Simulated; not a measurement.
## LuBi (Fm-3m): converging λ and the resistivity

Aim: find which meshes, smearing and cutoff the coupling and resistivity of LuBi (Fm-3m) need.

Method: DFT PBEsol, scalar-relativistic, plane waves, PAW.

### 1. Set-up

The structure is cubic, space group Fm-3m (No. 225). Conventional cell: a = 6.204 Å, b = 6.204 Å, c = 6.204 Å, α = 90.00°, β = 90.00°, γ = 90.00°. Nearest to Lu lie 6 Bi at 3.10 Å. Nearest to Bi lie 6 Lu at 3.10 Å. Farther neighbours are not listed.

### 2. Relaxing cell and atoms

The structure is brought to rest under this functional.

input.yaml

```yaml
crystal:
  lattice:
    - [0.0, 3.1019669897, 3.1019669897]
    - [3.1019669897, 0.0, 3.1019669897]
    - [3.1019669897, 3.1019669897, 0.0]
  atoms:
    - { symbol: Lu, position: [0.5, 0.5, 0.5] }
    - { symbol: Bi, position: [0.0, 0.0, 0.0] }
kpoints:
  mp_grid: { grid: [8, 8, 8] }
hamiltonian:
  xc: pbesol
scf:
  occupations: { method: gaussian, width: 0.1 }
output:
  forces: true
  stress: true
  eigenvalues: true
relax:
  adjacent_minimum: "off"
  f_tol: 0.005
  max_steps: 80
  cell: { stress_tol: 0.05 }
```

Run with:

```console
$ dft run input.yaml --threads 4 --pin off --max-ram 10240MiB --backend cpu --events-out ev --progress --plain --runs-dir out
```

Numbers of over 12 decimals in the logs are rounded to 6 here.

The log of the run:

```text
[the first part of the log is left out]
  E_xc         = -366.775047
  E_vxc        = -402.001871  (∫ρ·V_xc dr)
  E_paw        = -17765.507961  (= ΣΔE_a)
  E_vpaw       = 62.240256  (= ΣTr[D̂ρ^β])
  E_aug_tail   = -0.000426  (compensation charges beyond the density's cutoff)
  E_ewald      = -5533.216035
  E_core_change = 1.281920  (= ΣΔE_core)
  E_smearing   = -0.002831  (= −TS)
  E_closure    = -0.000000  (closes the sum)
  Σ components = -26854.999187   (vs F -26854.999187, Δ=0.00e0)
--- Forces (eV/Å), atoms counted from 1 ---
  atom   1  Lu     0.00000000    -0.00000000    -0.00000000
  atom   2  Bi    -0.00000000     0.00000000     0.00000000
  max |Σ_I F_I| component: 5.38e-29 eV/Å
--- Stress (GPa, compression-positive) ---
       -0.004448       0.000000      -0.000000
       -0.000000      -0.004448      -0.000000
       -0.000000      -0.000000      -0.004448
  P = ⅓ Tr σ = -0.0044 GPa (-0.044 kbar)
--- Band table (eV; the first three rows and the last of 29) ---
  k-point 0: bands = ["-43.6540", "-14.3190", "-14.3190", "-14.3190", "-9.0117", "-9.0117", "-8.9467", "-8.9467", "-8.9467", "1.3125", "7.5703", "7.5703", "7.5703", "7.5795", "7.6073", "7.6073", "7.6073", "14.0859", "14.0859", "14.0859", "14.2617", "14.2617", "14.2617", "15.1211"]
  k-point 1: bands = ["-43.6539", "-14.3279", "-14.3224", "-14.3224", "-9.0053", "-9.0053", "-8.9452", "-8.9445", "-8.9445", "1.4695", "7.5689", "7.5748", "7.5748", "7.5813", "7.6051", "7.6051", "7.6074", "12.1560", "13.0802", "13.0802", "14.5010", "14.5526", "14.5526", "16.2491"]
  k-point 2: bands = ["-43.6535", "-14.3493", "-14.3307", "-14.3307", "-8.9899", "-8.9899", "-8.9417", "-8.9392", "-8.9392", "1.8950", "7.5679", "7.5857", "7.5865", "7.5865", "7.6001", "7.6001", "7.6078", "10.1802", "12.0898", "12.0898", "14.6223", "15.0238", "15.0238", "17.9004"]
  k-point 28: bands = ["-43.6527", "-14.3520", "-14.3520", "-14.3518", "-9.0100", "-8.9771", "-8.9372", "-8.9372", "-8.9210", "2.6843", "7.5814", "7.5891", "7.5891", "7.5968", "7.5972", "7.5972", "7.6135", "10.2791", "10.2791", "10.3392", "15.4156", "15.4990", "15.4990", "16.7935"]
--- Relaxed structure (4 steps of the walk, 4 accepted, 1 SCFs on fresh bases) ---
  F+E_penalty+E_count = -26854.99918677 eV   max|allowed force component| = 2.781e-29 eV/Å   (the final SCF, on the basis selected at the relaxed cell)
  cell:  # Å, volume = 57.7113 Å³
    - [0, 3.067211, 3.067211]
    - [3.067211, 0, 3.067211]
    - [3.067211, 3.067211, 0]
  atoms:
    - { symbol: Lu, position: [0.5, 0.5, 0.5] }
    - { symbol: Bi, position: [0, 0, 0] }
```

It took 2.9 s on 4 threads of Intel Xeon Platinum 8488C (Sapphire Rapids), shared host; peak memory 0.47 GiB; 9.6 s of CPU time.

Step by step:

```
step  energy less that of the first step (eV)  largest force component (eV/Å)  pressure (GPa)  volume (Å³)
   1                                   0.0000                          0.0000           -1.93        59.70
   2                                  -0.0075                          0.0000            1.41        56.45
   3                                  -0.0127                          0.0000           -0.07        57.78
   4                                  -0.0127                          0.0000            0.00        57.71
   5                                  -0.0123                          0.0000            0.00        57.71
```

The log counts 1 steps on a newly chosen plane-wave basis, not all of them marked here; energy and pressure can jump at such steps.

```csv
"conventional cell, symmetrised",before,after,change
a (Å),6.204,6.134,-1.1 %
b (Å),6.204,6.134,-1.1 %
c (Å),6.204,6.134,-1.1 %
volume (Å³/atom),29.85,28.86,-3.3 %
```

Final coordinates:

```cif
data_structure
_symmetry_space_group_name_H-M 'P 1'
_symmetry_Int_Tables_number 1
_cell_length_a 4.3377
_cell_length_b 4.3377
_cell_length_c 4.3377
_cell_angle_alpha 60.000
_cell_angle_beta 60.000
_cell_angle_gamma 60.000
_cell_volume 57.71
loop_
_atom_site_label
_atom_site_type_symbol
_atom_site_fract_x
_atom_site_fract_y
_atom_site_fract_z
_atom_site_occupancy
Lu1 Lu 0.50000 0.50000 0.50000 1
Bi2 Bi 0.00000 0.00000 0.00000 1
```

This step gave:

```
pressure          : -0.004448 GPa
volume per atom   : 28.86 Å³
metallic on mesh  : yes
gap on the k-mesh : 0 eV
```

The largest force is now zero by symmetry and the largest stress component 0.0044 GPa, small enough for phonons.

### 3. Resistivity: k mesh 10×10×10

The k mesh carries the ground state and the response; it alone departs from the middle rung (q 2×2×2, k 6×6×6, scattering 12×12×12, Methfessel–Paxton 0.2 eV or Gaussian 0.15 eV for a magnet, default cutoff).

input.yaml

```yaml
crystal:
  lattice:
    - [0.0, 3.0672106035, 3.0672106035]
    - [3.0672106035, 0.0, 3.0672106035]
    - [3.0672106035, 3.0672106035, 0.0]
  atoms:
    - { symbol: Lu, position: [0.5, 0.5, 0.5] }
    - { symbol: Bi, position: [0.0, 0.0, 0.0] }
kpoints:
  mp_grid: { grid: [10, 10, 10] }
hamiltonian:
  xc: pbesol
scf:
  occupations: { method: methfessel_paxton, width: 0.2 }
output:
  eigenvalues: true
phonons:
  method: dfpt
  qmesh: [2, 2, 2]
  temperatures: { t_max: 1000, t_step: 50 }
  qpath:
    path:
      - [[0.0, 0.0, 0.0], [0.5, 0.0, 0.5], [0.625, 0.25, 0.625]]
      - [[0.375, 0.375, 0.75], [0.0, 0.0, 0.0], [0.5, 0.5, 0.5], [0.5, 0.25, 0.75], [0.5, 0.0, 0.5]]
    npoints: 10
  electrical_resistivity:
    mesh: [12, 12, 12]
    temperatures: [20.0, 50.0, 80.0, 100.0, 150.0, 200.0, 273.0, 300.0, 400.0, 500.0, 600.0, 800.0]
  superconductivity: { mesh: [12, 12, 12], eliashberg_equations: false }
```

The log of the run:

```text
[...]
Crystal: 2 atoms, lattice volume = 57.711 Å³
Basis set: ecut = 420 eV, 1139 PW (Γ), exchange–correlation on 60×60×60 points (8 copies of the dense FFT grid, shifted against one another)
Bands: 24, of which v1, the nominal top of the filled ones, is band 20 counted from 1 (19 counted from 0)
Symmetry: 48 space group operations
k-points: 47 of 1000
[...]
SCF iter   1: F=—  HF=-26855.007741 eV  |F-HF|=—  |Δ(HF+E_count)|=         —  Δρ=2.08e-3  dr2=3.13e-3  ethr=1.77e-3  ⟨swp⟩=5.2  Hψ=5267  notcnv=0
[...]
SCF iter   9: F=-26855.003982 eV  HF=-26855.003982 eV  |F-HF|=7.28e-12  |Δ(HF+E_count)|=  4.37e-11  S|Δr|=    0.00e0  Δρ=7.78e-8  dr2=2.87e-12  ethr=1.00e-12  ⟨swp⟩=8.6  Hψ=7878  notcnv=0
SCF 1 converged in 9 iterations: F = -26855.003982 eV  dr2 = 2.87e-12
[...]
iter 1 solved again at ethr=2.02e-8 eV; its pass at ethr=3.10e-3 eV (dr2=8.07e-6 eV) is discarded
SCF iter   1: F=—  HF=-26855.003976 eV  |F-HF|=—  |Δ(HF+E_count)|=         —  Δρ=4.65e-7  dr2=8.71e-11  ethr=2.02e-8  ⟨swp⟩=5.8  Hψ=11051  notcnv=0
eigensolver tolerance schedule: the retry pair's looser diagonalisation over-reported the residual by 92618.56 of it (diagonalisation noise at 1.52 of the residual, at the tolerance the schedule requests for it); recorded, not acted on — ethr = c·dr2/N_el stays at c = 1.0e-1
[...]
SCF iter   2: F=—  HF=-26855.003982 eV  |F-HF|=—  |Δ(HF+E_count)|=   5.88e-6  S|Δr|=    0.00e0  Δρ=3.60e-7  dr2=9.60e-11  ethr=1.00e-12  ⟨swp⟩=5.0  Hψ=4483  notcnv=0
[...]
SCF iter   4: F=-26855.003982 eV  HF=-26855.003982 eV  |F-HF|=7.28e-12  |Δ(HF+E_count)|=  1.46e-11  S|Δr|=    0.00e0  Δρ=1.06e-7  dr2=3.93e-12  ethr=1.00e-12  ⟨swp⟩=5.4  Hψ=4431  notcnv=0
SCF 2 converged in 4 iterations: F = -26855.003982 eV  dr2 = 3.93e-12
phonons: the bands overlap, so this run is a metal and interpolates without the dipole-dipole term. If the crystal is really an insulator or semiconductor, its LO-TO splitting is missing
NSCF: frozen V_eff on 47 k-points
WARN: eigensolver did not converge in 7 slots of this pass, the one above among them; of largest residual over every band (k=3): 1 band(s) unlocked (lowest unlocked band 23, counted from 0; max residual 4.62e-3 eV among the unlocked bands, 4.62e-3 eV over every band); of lowest unlocked band (k=3): band 23
[...]
DFPT response loops at q = (0, 0, 0) (fractional): preconditioner auto → Kerker (q_TF=auto, 2.567 Å⁻¹) (partly filled bands, converged f_vac=0.000); β = 1.00, the filter's whole step (`scf.mixing.beta` (0.50) is not read by the response loops under this deck's `scf.mixing.preconditioner`; to damp them name `kerker` or `kerker_dos`, under which they read `scf.mixing.beta`, and type it under 1.00, their step now; both keys bind the ground state too); Broyden in place of MSR1
[...]
SCF iter   1: F=—  HF=-26855.007741 eV  |F-HF|=—  |Δ(HF+E_count)|=         —  Δρ=2.08e-3  dr2=3.13e-3  ethr=1.77e-3  ⟨swp⟩=5.2  Hψ=5267  notcnv=0
[...]
SCF iter   9: F=-26855.003982 eV  HF=-26855.003982 eV  |F-HF|=7.28e-12  |Δ(HF+E_count)|=  4.37e-11  S|Δr|=    0.00e0  Δρ=7.79e-8  dr2=2.89e-12  ethr=1.00e-12  ⟨swp⟩=4.9  Hψ=4417  notcnv=0
SCF 3 converged in 9 iterations: F = -26855.003982 eV  dr2 = 2.89e-12
[...]
SCF converged after 9 iterations
Stability not checked: this state was not tested for a lower state beside it, because cold or Methfessel-Paxton smearing, or corrected tetrahedra, fill the levels in a way that the test cannot read (fill_not_monotonic; see scf.lower_state_search)
Free energy (F): -26855.003982 eV
[...]
Internal energy: -26855.003244 eV  (E = F + TS)
E sigma→0 (E₀):  -26855.003798 eV
Entropy (-TS):   -0.000738 eV (-0.369 meV/atom)
Fermi energy:    13.171478 eV
[...]
--- Band table (eV; the first three rows and the last of 47) ---
  k-point 0: bands = [... 16 lower, 7.6126, 14.0780, 14.0780, 14.0780, 14.2636, 14.2636, 14.2636, 15.1227]
  k-point 1: bands = [... 16 lower, 7.6127, 12.5804, 13.3052, 13.3052, 14.4895, 14.4895, 14.4944, 15.9359]
  k-point 2: bands = [... 16 lower, 7.6129, 10.9219, 12.4442, 12.4442, 14.5453, 14.8082, 14.8082, 17.2371]
  k-point 46: bands = [... 16 lower, 7.6163, 10.0425, 10.4591, 10.5704, 14.9186, 15.3974, 15.9931, 16.7976]
--- Phonons (Γ-DFPT): 2 representative perturbations + reference (Σ response iterations 9) ---
  ASR residual: 9.705e-5 → 0.000e0 eV/Å²; symmetrization residual: 4.694e-7 eV/Å²
  ASR residual per site (eV/Å²): 1.49e-5 9.71e-5
  Γ frequencies (cm⁻¹): 0.00 0.00 0.00 121.44 121.44 121.44
--- Phonons (arbitrary-q DFPT): 3 irreducible q on the 2×2×2 mesh ---
  q = [0.0000, 0.0000, 0.0000] (star 1, of the zone-centre solve; hermiticity 1.82e-7, symmetrization 1.15e-11): -0.00 0.00 0.00 121.44 121.44 121.44
  q = [0.0000, 0.0000, -0.5000] (star 4, 2 solved perturbations on 282 of 1000 k-point pairs; hermiticity 4.67e-13, symmetrization 4.45e-12): 82.13 82.13 90.34 90.34 104.05 119.37
  q = [0.0000, -0.5000, -0.5000] (star 3, 4 solved perturbations in 546 linear systems a pass and spin channel, the states on 171 of 1000 k-point pairs; hermiticity 1.71e-7, symmetrization 2.50e-12): 37.23 37.84 37.84 117.83 117.83 128.85
  sum rule: each row above includes the acoustic sum rule's correction from the zone centre's row sums; it moved no ω² by more than (0.36 cm⁻¹)²
  mesh force constants: q→R imaginary residual 4.60e-17; ASR residual 9.705e-5 → 0.000e0 eV/Å²; symmetrization residual 2.665e-15 eV/Å²
  interpolated dispersion: 62 rows × 6 modes
  density of states and harmonic sums: on the 18×18×18 q-mesh, interpolated from the force constants of a 2×2×2 supercell (no non-analytic term)
  largest difference from the sums on the solved wave vectors: F 8.57e-2 eV, S 1.18e-4 and C_V 3.23e-5 eV/K
  zero-point energy: 0.032455 eV/cell   skipped modes (ω ≤ 0): 3   left out of the sums: 8.57e-5 of the cell's modes: C_V's classical limit lies that fraction below 3 k_B per atom; for a crystal, a wire or a layer, F and S can be off by more, and a phonons.interpolated_qmesh denser along its periods is the remedy for the sampling
--- Electrical resistivity: potentials and phonons of a 2×2×2 supercell ---
  scattering by harmonic phonons alone, with no dipole-dipole term; scattering by other electrons, impurities, surfaces and spin disorder is left out, and so is spin–orbit coupling
  the resistivity is that of a variational response, whose dependence on the energy is improved iteratively
  at the Fermi level of each mesh (of a tensor a third of its trace):
           mesh   spin    states/(eV spin)  plasma energy (eV)         λ      λ_tr    ħω_log (meV)
       12×12×12                     0.1449              2.5654    0.1206    0.1295           9.771
          6×6×6                     0.1703              2.1030    0.1341    0.1423          10.511
          3×3×3                     0.2407              1.6116    0.1122    0.1239          10.941
  resistivity on the deck's mesh, µΩ·cm:
     T (K)       trace/3  mesh converged            xx            yy            zz    lowest order   relaxation time
     20.00     2.1512e-1              no     2.1512e-1     2.1512e-1     2.1512e-1       2.9026e-1         2.3215e-1
     50.00      2.0318e0              no      2.0318e0      2.0318e0      2.0318e0        2.3002e0          1.9521e0
     80.00      4.7775e0              no      4.7775e0      4.7775e0      4.7776e0        4.9931e0          4.5227e0
    100.00      6.6008e0              no      6.6008e0      6.6008e0      6.6009e0        6.7736e0          6.2316e0
    150.00      1.0938e1              no      1.0938e1      1.0938e1      1.0938e1        1.1073e1          1.0305e1
    200.00      1.5095e1              no      1.5095e1      1.5095e1      1.5095e1        1.5242e1          1.4215e1
    273.00      2.1032e1              no      2.1032e1      2.1032e1      2.1032e1        2.1228e1          1.9803e1
    300.00      2.3209e1              no      2.3209e1      2.3208e1      2.3209e1        2.3428e1          2.1852e1
    400.00      3.1215e1              no      3.1215e1      3.1215e1      3.1215e1        3.1540e1          2.9392e1
    500.00      3.9155e1              no      3.9155e1      3.9155e1      3.9156e1        3.9616e1          3.6875e1
    600.00      4.7030e1              no      4.7030e1      4.7030e1      4.7031e1        4.7661e1          4.4301e1
    800.00      6.2535e1              no      6.2535e1      6.2535e1      6.2535e1        6.3648e1          5.8941e1
  mean free path at 20 K (of a tensor a third of its trace): 3468 nm by what each carries, 2562 by the Fermi surface alone
  Hall coefficient in a weak field at 20 K (a third of the trace): 2.889e-9 m³/C (as a tensor it moves by 7.3 % between the two finest meshes); by each state's relaxation time: 1.560e-9 m³/C; by a constant relaxation time: 7.807e-10 m³/C
[...]
the resistivity times a path that all electrons share, by the Fermi surface of the deck's mesh alone (a third of the trace): 5.511e-15 Ω·m²
  not converged in the mesh (λ; λ_tr; the resistivity at 20 K by 23.90 %; the resistivity at 50 K by 57.50 %; the resistivity at 80 K by 61.62 %; the resistivity at 100 K by 62.33 %; the resistivity at 150 K by 62.79 %; the resistivity at 200 K by 62.70 %; the resistivity at 273 K by 62.30 %; the resistivity at 300 K by 62.10 %; the resistivity at 400 K by 61.28 %; the resistivity at 500 K by 60.37 %; the resistivity [...]
  vibrations of 8 cells: unjudged by the run; compare a larger repeat
  the changes of the potential over all sites missed a rigid shift's by 0.00 % (the site terms' by 0.01 %)
  at the force constants' own smearing the fine mesh and the k-points of their solves give squared frequencies that differ by 3.0 % of the larger at the most, at (0, 0, 0)
--- Superconductivity: potentials and phonons of a 2×2×2 supercell ---
  pairing by harmonic phonons, in the closed forms alone; spin fluctuations are left out, and so is spin–orbit coupling
           mesh         λ    ħω_log (meV)  μ* declared at (meV)
       12×12×12    0.1206           9.771               12.042
          6×6×6    0.1341          10.511               12.329
          3×3×3    0.1122          10.941               12.321
  λ by the species' shares of the modes' patterns: Lu 0.0608, Bi 0.0599
  transition temperature on the deck's mesh (K), isotropic and anisotropic, restricted to the Fermi surface (FSR) and over the full bandwidth (FBW), and the last with the density of states resolved in a narrower window:
        μ*   McMillan   Allen–Dynes      iso. FSR      iso. FBW    aniso. FSR    aniso. FBW  narrow window
      0.08      0.000         0.000             -             -             -             -              -
      0.10      0.000         0.000             -             -             -             -              -
      0.12          -             -             -             -             -             -              -
      0.13          -             -             -             -             -             -              -
      0.14          -             -             -             -             -             -              -
      0.16          -             -             -             -             -             -              -
      0.20          -             -             -             -             -             -              -
  not judged without the Eliashberg equations: between neighbouring meshes, the two finest first, λ moves by 11.21 % and 16.34 %
  vibrations of 8 cells: unjudged by the run; compare a larger repeat
[...]
```

Run time: 81 s. Hardware: 4 threads; peak memory 2.1 GiB.

In the SCF lines HF is the Harris–Foulkes energy and dr2 the Hartree energy of the density residual, in eV; the loop may stop once dr2 is under the threshold and the program's other checks hold. Hψ counts applications of the Hamiltonian.

This step gave:

| Item | Value |
| --- | --- |
| zero point energy | 0.03246 eV/cell |
| share of imaginary modes in the plain interpolation between solved wavevectors | 0 |
| highest frequency, solved or plainly interpolated | 128.8 cm⁻¹ |
| Debye temperature (second moment) | 172 K |
| resistivity at 300 K | 23.21 μΩ cm |
| coupling constant λ | 0.1206 |
| density of states at the Fermi level | 0.1449 states/eV a spin and cell |
| log mean phonon energy ħω_log | 9.771 meV |
| transport coupling constant λ_tr | 0.1295, 0.1295, 0.1295 (xx, yy, zz) |
| Drude plasma energy | 2.565, 2.565, 2.565 eV (xx, yy, zz) |
| resistivity times mean free path | 55.11, 55.11, 55.11 × 10⁻¹⁶ Ω m² (xx, yy, zz) |
| second-moment phonon energy ħω₂ | 12.04 meV |
| coupling λ by branch | 0.0145, 0.015, 0.0166, 0.0309, 0.0251, 0.0186 (branches by rank of frequency) |

Solved on the 2×2×2 mesh alone; all other wavevectors are interpolated. The phonon branches at the labelled points (cm⁻¹):

```csv
point,branch 1,branch 2,branch 3,branch 4,branch 5,branch 6
Γ,0,0,0,121,121,121
halfway,34,34,92,94,121,121
X,37,38,38,118,118,129
halfway,39,42,48,116,118,128
U,42,53,67,109,117,128
jump to K,42,53,67,109,117,128
halfway,38,66,85,99,113,124
Γ,0,0,0,121,121,121
halfway,49,49,70,111,111,123
L,82,82,90,90,104,119
halfway,59,62,92,93,117,122
W,43,43,89,91,125,125
halfway,40,40,59,111,120,128
X,37,38,38,118,118,129
```

The phonon branches as a text plot (rows in cm⁻¹):

```
    126 |           *************                       *********
    121 |************            ************************   ****
    115 |  *     *   *******    **  *     **         **       ***
    110 |   *            ** *  *  **        *       *        *
    105 |    ** *          * **  *           ** ****        *
     99 |                    ** *              *
     94 |      *            *  *                * *******  *
     89 |                   ****              *  **    ****
     83 |                       *                **        *
     78 |    ** *          * ***             *  * **
     72 |                   *    *             *    *       *
     67 |        *        *     *           * *      *       *
     62 |   *            * *                          *
     56 |               *        ***       * *         *
     51 |         **     **                 *           *     *
     46 |              **  ****           *              *
     40 |  *      *********    ** ***      *              *******
     35 |      ***   **          *                              *
     30 |    **                     *    **
     24 |   *                     **
     19 | **                        **   *
     13 |                            *  *
      8 | *                          *  *
      3 |*                            **
         Γ           X  U|K            Γ         L        W     X
```

(Continued in part 2 of 7.)

[Logs are printed without paths, hosts, clocks, repeated set-up lines and the standing remarks that a program may print on its own settings, such as how far it seeks lower states.]

[Hosts, paths, dates, database ids (printed as entryN), source tags and the programs' standing remarks are cut or masked in the printed files.]
